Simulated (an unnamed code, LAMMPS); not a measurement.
# Glassy 94B2O3-6CaO (mol %) (77 atoms): cost and accuracy of settings, part 3 of 3

Aim: see how far forces, energy, pressure and gap of glassy 94B2O3-6CaO (mol %) (77 atoms) move when the settings change, and what each change costs. A setting counts as converged where the r.m.s. difference of forces stays under 1 % of the r.m.s. force.

unnamed code; Kohn-Sham DFT, PBE, PAW (set soft_2), plane waves.

The cell: 30 B, 1 Ca and 46 O. The quench rate of 20 K/ps far exceeds what a furnace or splat quench reaches. The network of bonds at the start is that of the classical potential that made the cell. Only the Γ point is sampled in the main run, in a cell whose shortest periodic width is 10 Å.

So far. Step 8 (Cutoff 200 eV): Forces differ from the reference by 279 meV/Å r.m.s., 28 % of their size, far over a tolerance of 1 %; the energy by +4493 meV/atom, the pressure by +1.6 GPa and the gap by -0.24 eV. The setting is coarser than the default on purpose. Step 9 (Support functions high): The refusal is over memory: the job needs 11.14 GiB where 8.00 GiB were allowed.

### 10. Support functions high

Level of this step: Kohn-Sham DFT, PBE, PAW (set soft_2), localised support functions (high) (unnamed code).

After the refusal for memory the run is tried again with basis.xc_grid typed, in the hope of saving memory. Against the reference, the basis becomes support functions and the exchange-correlation grid changes.

input.yaml reads:

```yaml
crystal:
  lattice:
    - [9.57667, 0.0, 0.0]
    - [0.0, 9.57667, 0.0]
    - [0.0, 0.0, 9.57667]
  atoms:
    [... the 77 atom lines of step 3 ...]
kpoints:
  mp_grid: { grid: [1, 1, 1] }
hamiltonian:
  xc: pbe
scf:
  occupations: { method: fixed }
  eigensolver: { kind: { support_functions: { accuracy: high } } }
  max_iter: 150
output:
  forces: true
  stress: true
  populations: true
  dos:
    method: { smearing: { sigma: 0.15 } }
    de: 0.1
    projected: { site_lists: { B: [B], Ca: [Ca], O: [O] } }
  eigenvalues: true
basis:
  xc_grid: 1
```

Launch:

```console
$ dft run input.yaml --threads 4 --pin off --max-ram 8192MiB --backend cpu --events-out ev --progress --plain --runs-dir out
```

Numbers of over 12 decimals in the logs are rounded to 6 here.

What it wrote:

```text
Warning: scf.eigensolver.kind.support_functions: disabling space-group detection — the functions' gradient is summed over unrotated k-points, so no spatial operation reduces the k-mesh or symmetrises the density; time reversal is kept, so that k and −k are solved as one point where they differ and the mesh holds both, and exact exchange and, on two spinor components, a DFT+U term hold to it where the run has them: [...]
Warning: basis.ecutwfc = 631 eV, auto-derived: no grid that the accuracy of the support functions lays serves the files at the lower one that their records recommend; a deck with other species or settings can derive another value
Warning: support functions under the default level of basis.xc_grid: at basis.xc_grid: 1 exchange and correlation are summed on fewer points, where forces can miss the bounds of the functions' level; take no difference of energies between a run at 1 and one at another level, and run at basis.xc_grid: [...]
settings of this run that can trade accuracy for cost: scf.eigensolver.kind.support_functions [...]
Engine: dft, x86_64-unknown-linux-gnu
Pseudopotentials: kind: paw
Pseudopotential: B, paw, valence charge 3, recommended cutoff 420 eV (normal), B.paw
Pseudopotential: Ca, paw, valence charge 10, recommended cutoff 420 eV (normal), Ca.paw
Pseudopotential: O, paw, valence charge 6, recommended cutoff 420 eV (normal), O.paw
Functional definition: PBE
  parameter kappa = 0.804
  parameter beta = 0.066725
  exchange = pbe_x(kappa = kappa, mu = beta*pi^2/3)
  correlation = pbe_c(beta = beta)
Error: memory limit exceeded: the `scf loop` phase needs 11.10 GiB against the run's memory maximum of 8.00 GiB; largest carriers: support functions 8.08 GiB, kept support functions 1.36 GiB, density mixer 0.51 GiB, unmodelled-tail allowance 0.36 GiB, iteration grids 0.32 GiB; [...]
with nothing else changed it takes a maximum of at least 11.11 GiB, with nothing to spare, and 12.22 GiB leaves up to a tenth: --max-ram 12.22GiB where that set the maximum, else more of the term that did, and with no share typed, where 12.22 GiB is over 0.88 of the host's memory or its container's limit, [...]
```

Wall time 7.6 s (4 threads of Intel Xeon Platinum 8259CL at 2.50GHz (Skylake/Cascade Lake), shared host); peak memory 0.59 GiB.

The run ended with an error.

The program's message: “Error: memory limit exceeded: the `scf loop` phase needs 11.10 GiB against the run's memory maximum of 8.00 GiB; largest carriers: support functions 8.08 GiB, kept support functions 1.36 GiB, density …”

The refusal is over memory: the job needs 11.10 GiB where 8.00 GiB were allowed.

### 11. A changed input

The input is spoilt on purpose; the run shows how that looks.

This step: Kohn-Sham DFT, scan0x, PAW (set soft_2), plane waves (unnamed code).

input.yaml, the sections that differ from step 10:

```yaml
hamiltonian:
  xc: scan0x
scf:
  occupations: { method: fixed }
  max_iter: 50
output:
  forces: true
# crystal, kpoints: as in step 10
# basis: removed
```

What it wrote:

```text
Error: YAML parse error: error: line 87 column 7: hamiltonian.xc: unknown variant `scan0x`, expected one of `lda`, `lda-pw`, `pw92`, `pbe`, `pbesol`, `rpbe`, `revpbe`, `blyp`, `pbe0`, `revpbe0`, `b3lyp`, `b3lyp5`, `hse06`, `wpbeh`, `hiss`, `lc_wpbe`, `cam_b3lyp`, `hf`, `r2scan`, `r2scanh`, `r2scan0`, `r2scan50`
  --> <input>:87:7
   |
85 |   mp_grid: { grid: [1, 1, 1] }
86 | hamiltonian:
87 |   xc: scan0x
   |       ^ hamiltonian.xc: unknown variant `scan0x`, expected one of `lda`, `lda-pw`, `pw92`, `pbe`, `pbesol`, `rpbe`, `revpbe`, `blyp`, `pbe0`, `revpbe0`, `b3lyp`, `b3lyp5`, `hse06`, `wpbeh`, `hiss`, `lc_wpbe`, `cam_b3lyp`, `hf`, `r2scan`, `r2scanh`, `r2scan0`, `r2scan50`
88 | scf:
89 |   occupations: { method: fixed }
   |
```

Elapsed: 0.03 s, on 4 threads; peak memory 0.038 GiB.

The run ended with an error.

The program's message: “Error: YAML parse error: error: line 87 column 7: hamiltonian.xc: unknown variant `scan0x`, expected one of `lda`, `lda-pw`, `pw92`, `pbe`, `pbesol`, `rpbe`, `revpbe`, `blyp`, `pbe0`, `revpbe0`, `b3ly …”

The fault in the input: an unknown functional (hamiltonian.xc = "scan0x"). The fix is to type the functional by a name that the program lists.

### 12. Other settings

Changed here: hamiltonian.pseudopotentials.accuracy = "standard" and hamiltonian.pseudopotentials.kind = "nc".

This step: Kohn-Sham DFT, PBE, norm-conserving pseudopotentials, plane waves (unnamed code).

input.yaml, the sections that differ from step 11:

```yaml
hamiltonian:
  xc: pbe
  pseudopotentials: { kind: nc, accuracy: standard }
scf:
  occupations: { method: fixed }
output:
  forces: true
  stress: true
  populations: true
  dos:
    method: { smearing: { sigma: 0.15 } }
    de: 0.1
    projected: { site_lists: { B: [B], Ca: [Ca], O: [O] } }
  eigenvalues: true
# crystal, kpoints: as in step 11
```

What it wrote:

```text
[...]
Crystal: 77 atoms, lattice volume = 878.301 Å³
Basis set: ecut = 1142.878222 eV, 76957 PW (Γ), exchange–correlation on 216×216×216 points (8 copies of the dense FFT grid, shifted against one another)
Bands: 265, of which v1, the nominal top of the filled ones, is band 188 counted from 1 (187 counted from 0)
Symmetry: 1 space group operations
[...]
k-points: 1
[...]
SCF iter   1: F=—  HF=-24260.898928 eV  |F-HF|=—  |Δ(HF+E_count)|=         —  Δρ=1.18e-1  dr2=1.10e2  ethr=3.10e-3  ⟨swp⟩=11.0  Hψ=1539  notcnv=0  defer=75
[...]
SCF iter  11: F=—  HF=-24226.475162 eV  |F-HF|=—  |Δ(HF+E_count)|=   3.81e-7  Δρ=4.04e-6  dr2=1.37e-7  ethr=4.34e-10  ⟨swp⟩=2.0  Hψ=379  notcnv=0  defer=75
SCF iter  12: F=-24226.475162 eV  HF=-24226.475162 eV  |F-HF|=4.25e-9  |Δ(HF+E_count)|=   1.88e-7  Δρ=1.74e-6  dr2=2.32e-8  ethr=2.66e-11  ⟨swp⟩=28.0  Hψ=2732  notcnv=0
SCF 1 converged in 12 iterations: F = -24226.475162 eV  dr2 = 2.32e-8
SCF converged after 12 iterations
Free energy (F): -24226.475162 eV
[...]
Internal energy: -24226.475162 eV  (E = F + TS)
E sigma→0 (E₀):  -24226.475162 eV
Fermi energy:    2.528112 eV
[...]
Σ components = -24226.475162   (vs F -24226.475162, Δ=0.00e0)
--- Forces (eV/Å), atoms counted from 1 ---
  atom   1  B      0.13381992     0.28294288     1.77023858
  atom   2  B      0.35564290     0.93186493    -0.26044213
  atom   3  B     -1.07112878     0.87042667    -1.16772550
  atom   4  B      1.43862438    -1.12179638     0.32946458
[...]
atom  77  O     -1.05224709     0.09589208    -0.48431200
  max |Σ_I F_I| component: 4.20e-5 eV/Å
--- Stress (GPa, compression-positive) ---
      -10.818862       0.003701      -0.075285
        0.003701      -8.235123      -0.510340
       -0.075285      -0.510340      -8.969618
  P = ⅓ Tr σ = -9.3412 GPa (-93.412 kbar)
--- Band table (eV) ---
[...]
--- Löwdin populations: 77 sites ---
  site symbol       q [e]
     0      B      2.3079
     1      B      2.3730
     2      B      2.2877
[...]
76      O      6.4153
  spilling = 0.008581 (of n_electrons = 376.000000)
```

Run time: 38 s. Hardware: 4 threads; peak memory 3.1 GiB.

Forces differ from the reference by 20 meV/Å r.m.s., 2.0 % of their size; the pressure by -0.53 GPa and the gap by +0.0081 eV. It took 38 s and 12 cycles; the reference's time can't be set against it, since the two runs asked for unlike analyses.

Runs without a result: support functions high (refused); support functions high (refused).

### 13. All settings compared

Differences are against the plane-wave reference (Kohn-Sham DFT, PBE, PAW (set soft_2), plane waves), whose r.m.s. force component is 1.01 eV/Å. Energies are set beside the reference only for runs with its functional, potentials and electron count. The program adds a Pulay correction for the finite basis to its stress, so pressure follows the cutoff otherwise than in a code without one. Times are for 4 threads of Intel Xeon Platinum 8259CL at 2.50GHz (Skylake/Cascade Lake), shared host. The reference's time includes grids, which some other runs skip.

```csv
run,"Δ force, r.m.s. (meV/Å)",share of r.m.s. force (%),Δ energy (meV/atom),Δ pressure (GPa),Δ gap (eV),cycles,time,host memory (GiB)
reference,-,-,-,-,-,9,9.2 s,1.2
k-mesh 2×2×2,6.97,0.692,-0.249,0.0169,-0.0291,9,53 s,4.9
cutoff 600 eV,0.808,0.0803,-4.37,0.021,4.0e-4,9,11 s,1.7
functional revPBE,42.5,4.22,-,2.50,0.0793,9,10 s,1.2
functional HSE06,136,13.5,-,-4.71,1.83,16,1.8 min,2.3
cutoff 200 eV,279,27.7,4493,1.61,-0.237,11,3.8 s,0.67
hamiltonian.pseudopotentials.accuracy = "standard" and hamiltonian.pseudopotentials.kind = "nc",20.1,2.00,-,-0.529,0.0081,12,38 s,3.1
```

### 14. What the reference run shows

With the settings judged, the reference run is read for its physics.

Length of the force by element:

```csv
element,coordination,atoms,mean length of the force (eV/Å),spread,least,most
B,all,30,2.12,0.868,0.734,4.21
Ca,all,1,1.14,0,1.14,1.14
O,all,46,1.17,0.527,0.364,2.51
```

Löwdin charges by element (they lack the spilled electrons, 0.044 e an atom on average):

```csv
element,coordination,atoms,mean charge (e),spread,least,most
B,all,30,0.668,0.0255,0.605,0.705
Ca,all,1,1.81,0,1.81,1.81
O,all,46,-0.401,0.0544,-0.723,-0.360
```

Density of states as counts of states in windows of 1 eV (from the Fermi level), total and the larger projections:

```csv
from (eV),to (eV),total,O p,B p
-10,-9,18.1,12.7,1.9
-9,-8,24.1,16.5,5.2
-8,-7,29.0,19.7,8.2
-7,-6,10.5,7.1,3.0
-6,-5,12.5,8.6,3.4
-5,-4,28.5,21.7,5.6
-4,-3,41.2,35.2,4.1
-3,-2,46.8,43.7,1.8
-2,-1,40.8,39.1,1.0
-1,0,11.5,11.1,0.3
0,1,0.8,0.7,0.0
1,3,0.0,0.0,0.0
3,4,0.8,0.1,0.5
4,5,16.5,2.2,11.0
```

With fixed occupations the program's Fermi level is the highest filled level; weight inside the gap is the broadening of levels at its edges.

Between -26 and -10 eV lie 110 more states.

The levels nearest the highest filled one (over half full), pooled over k-points and spins:

```csv
level less the highest filled one (eV),occupation
-0.872,2
-0.735,2
-0.478,2
-0.360,2
-0.0699,2
0,2
4.05,0
4.22,0
4.42,0
4.47,0
4.66,0
4.72,0
```

Valence density in the ab plane at fractional z = 0.617, with atoms of B and Ca and O within 0.2 Å of it. It is the smooth field of the valence electrons, not physical close to the nuclei.

Ten steps, logarithmic in the rise over the least value, from '0' (0.0 e/Å³) to '9' (6.6 e/Å³), each cell a mean:
```
455320024788631000001000123
455420024899741000001111113
444310014788631000012443212
233210012465432110124776421
111100011233344321136898521
000000011123456542125787421
000011111112356653223454321
100123221001245554322223443
411356642000123444431136887
522589963100012445421148998
522589973100001345431147998
312468753100001244421125776
111245542211001233321112332
221123333332100122111112222
332112233443101111111233333
432101123332111111111244445
431000011221111111111234445
431000000011101111111123445
532000000011100000000012456
753100000011100000000002468
863100000112100000000002478
753200000111100000000001367
654210001222100000011001245
444310012455320000011000124
```
Columns run along a (9.6 Å), rows up along b (9.6 Å). Atoms in or near the plane, at fractional coordinates: B at (0.03, 0.01), B at (0.62, 0.64), B at (0.95, 0.28), Ca at (0.92, 0.58), O at (0.39, 0.93), O at (0.20, 0.56).

Electrostatic potential energy in the ab plane at fractional z = 0.617, with atoms of B and Ca and O within 0.2 Å of it. With pseudopotentials it is smooth inside the atoms' cores, unlike the true potential.

Ten even steps from '_' (-46 eV) to '@' (9 eV), each cell a mean:
```
....==%%@@@@@@@@@@**::::##@@@@@@@@@@@@@@@@@@@@@@@@%%**
##**##@@@@@@@@@@@@--____==@@@@@@@@@@@@@@@@@@@@@@@@@@%%
@@%%%%@@@@@@@@@@@@++::::**@@@@@@@@@@@@@@@@@@@@@@@@@@@@
@@@@@@@@@@@@@@@@@@%%####%%@@@@@@@@@@@@@@@@**==##@@@@@@
@@@@@@@@@@@@@@@@@@%%%%%%%%@@@@@@@@@@@@@@%%--..==%%@@@@
@@@@@@@@@@@@@@@@@@@@%%%%%%%%##%%@@@@@@@@@@++--**@@@@@@
@@@@@@@@@@@@@@@@@@@@@@@@@@%%**######%%@@@@@@%%@@@@%%%%
%%%%@@@@@@@@@@@@@@@@@@@@@@@@%%==....++%%@@@@%%%%****##
**%%@@@@%%**##@@@@@@@@@@@@@@##::____--%%%%%%##==....--
++%%%%%%--__::**@@@@@@@@@@@@%%++..::**%%%%%%**..______
++%%@@%%::____++@@@@@@@@@@@@@@%%####%%%%@@%%**::____..
##%%@@@@**--==##@@@@@@@@@@@@@@@@%%%%@@@@@@%%##++--::==
%%@@@@@@%%######%%@@@@@@@@@@@@@@@@@@@@@@@@@@%%%%######
@@@@@@@@%%######%%@@@@@@@@@@@@@@@@@@@@@@@@@@@@%%%%%%%%
%%@@@@@@%%%%%%%%@@@@@@@@@@@@@@@@@@@@@@@@@@@@@@@@%%%%%%
##%%@@@@@@@@@@@@@@@@@@@@@@@@@@@@@@@@@@@@@@@@@@%%**==++
++%%@@@@@@@@@@@@@@@@@@@@@@@@@@@@@@@@@@@@@@@@@@##--____
++%%@@@@@@@@@@@@@@@@@@@@@@@@@@@@@@@@@@@@@@@@@@##::____
##@@@@@@@@@@@@@@@@@@@@@@@@@@@@@@@@@@@@@@@@@@@@%%##==++
++%%@@@@@@@@@@@@@@@@@@@@@@@@@@@@@@@@@@@@@@@@@@@@%%**--
::##@@@@@@@@@@@@@@@@@@@@@@@@@@@@@@@@@@@@@@@@@@@@@@++..
==##%%@@@@@@@@@@@@@@@@@@@@@@@@@@@@@@@@@@@@@@@@@@@@##==
::::++%%@@@@@@@@@@@@@@@@@@@@@@@@@@@@@@@@@@@@@@@@@@%%**
____::##@@@@@@@@@@@@%%%%@@@@@@@@@@@@@@@@@@@@@@@@@@%%==
```
Columns run along a (9.6 Å; values clipped at the 3rd and 97th percentile), rows up along b (9.6 Å). Atoms in or near the plane, at fractional coordinates: B at (0.03, 0.01), B at (0.62, 0.64), B at (0.95, 0.28), Ca at (0.92, 0.58), O at (0.39, 0.93), O at (0.20, 0.56).

Mean Löwdin charges: B +0.67, Ca +1.81, O -0.40 e (they miss 0.91 % of the electrons, so they add up to more than the cell's charge). The largest share in the top eV of filled states is O p (97 % of the projected weight), and in the lowest eV of empty states B p (71 % of the projected weight).

### 15. Local order

These statistics describe the geometry on which the runs were made.

Density 2.08 g/cm³, 11.41 Å³ an atom.

g(r), total and by pair (bins of 0.2 Å):

```csv
r (Å),total,O-O,O-B,O-Ca,B-B,B-Ca,Ca-Ca
1.30,2.81,0.00,6.05,0.00,0.00,0.00,0.00
1.50,2.66,0.00,5.71,0.00,0.00,0.00,0.00
1.70,0.00,0.00,0.00,0.00,0.00,0.00,0.00
1.90,0.00,0.00,0.00,0.00,0.00,0.00,0.00
2.10,0.03,0.00,0.06,0.00,0.00,0.00,0.00
2.30,0.70,1.90,0.00,1.41,0.00,0.00,0.00
2.50,1.46,3.41,0.16,3.53,0.73,0.00,0.00
2.70,0.77,0.31,0.07,2.08,3.95,0.00,0.00
2.90,0.67,0.77,0.63,0.92,0.29,4.09,0.00
3.10,0.72,0.71,0.73,1.66,0.55,1.16,0.00
3.30,1.16,1.03,1.30,0.00,0.99,3.19,0.00
3.50,1.13,0.89,1.57,0.63,0.38,0.99,0.00
3.70,1.35,0.77,1.98,1.09,0.84,0.84,0.00
3.90,1.29,0.76,1.67,1.48,1.24,3.12,0.00
4.10,1.04,1.02,0.86,1.81,1.61,0.69,0.00
4.30,0.84,0.97,0.69,1.63,0.92,0.66,0.00
4.50,1.01,1.19,0.76,0.37,1.46,0.00,0.00
4.70,1.18,1.70,0.88,0.69,0.98,0.00,0.00
```

The surroundings of O33, whose charge lies farthest from its element's mean, nearest first, numbered as they follow in the input and with coordinates relative to it.

```csv
atom,x,y,z,distance (Å),Löwdin charge (e),Fx,Fy,Fz (eV/Å)
O33,0.00,0.00,0.00,0.00,-0.72,-0.42,-0.04,1.30
B8,-0.42,0.73,1.10,1.38,0.60,0.06,-1.22,-1.01
Ca31,0.98,-2.10,-0.27,2.33,1.81,-0.28,1.08,0.22
O66,-0.46,0.11,2.34,2.39,-0.38,-0.95,-0.07,1.02
O58,-0.84,2.06,1.01,2.45,-0.39,-0.44,1.97,-0.57
B18,-1.95,-1.54,-0.27,2.50,0.65,-2.16,1.66,0.92
O34,-1.63,-1.44,-1.63,2.72,-0.40,0.69,-0.45,0.90
O55,2.32,1.01,-1.15,2.78,-0.39,-0.57,0.01,0.16
B11,2.06,1.99,-0.23,2.87,0.67,-0.41,2.02,0.66
O56,-2.80,-0.57,0.34,2.88,-0.39,0.86,-1.12,0.20
```

### 16. What came out

```yaml
free_energy_per_atom: -424.0796 eV/atom
pressure: -8.813 GPa
r_m_s_force_component: 1.006 eV/Å
spacing_of_highest_filled_and_lowest_empty_level: 4.052 eV
wall_time_of_the_7_dft_runs: 3.9 min
```

**Reading.** Tightening the reference moves its forces by 0.080 % with a cutoff of 600 eV and 0.69 % with the k-mesh 2×2×2, within the tolerance. Of the other numerical variants, cutoff 200 eV (28 %) lies over 1 %. Among the changes of functional, dispersion, potentials or spin set against this reference that can be judged, functional HSE06 moves the forces most, by 136 meV/Å r.m.s. (13 %). Left aside here: hamiltonian.pseudopotentials.accuracy = "standard" and hamiltonian.pseudopotentials.kind = "nc" (20 meV/Å). The gap changes by +1.83 eV with HSE06.

The highest filled and lowest empty levels differ by 4.05 eV (at Γ alone); a semilocal functional tends to put such gaps too low. In a disordered cell it changes from sample to sample, and tail or defect levels can set it.

What to keep in mind: The force components of 1.0 eV/Å r.m.s. reflect the temperature of the frame as well as the gap between the generating potential and DFT. The classical run held zero pressure, yet DFT finds -8.8 GPa in this frame, which points to a density or bond lengths far off those of this functional.

[Logs are printed without paths, hosts, clocks, repeated set-up lines and the standing remarks that a program may print on its own settings, such as how far it seeks lower states.]

[Hosts, paths, dates, database ids (printed as entryN), source tags and the programs' standing remarks are cut or masked in the printed files.]
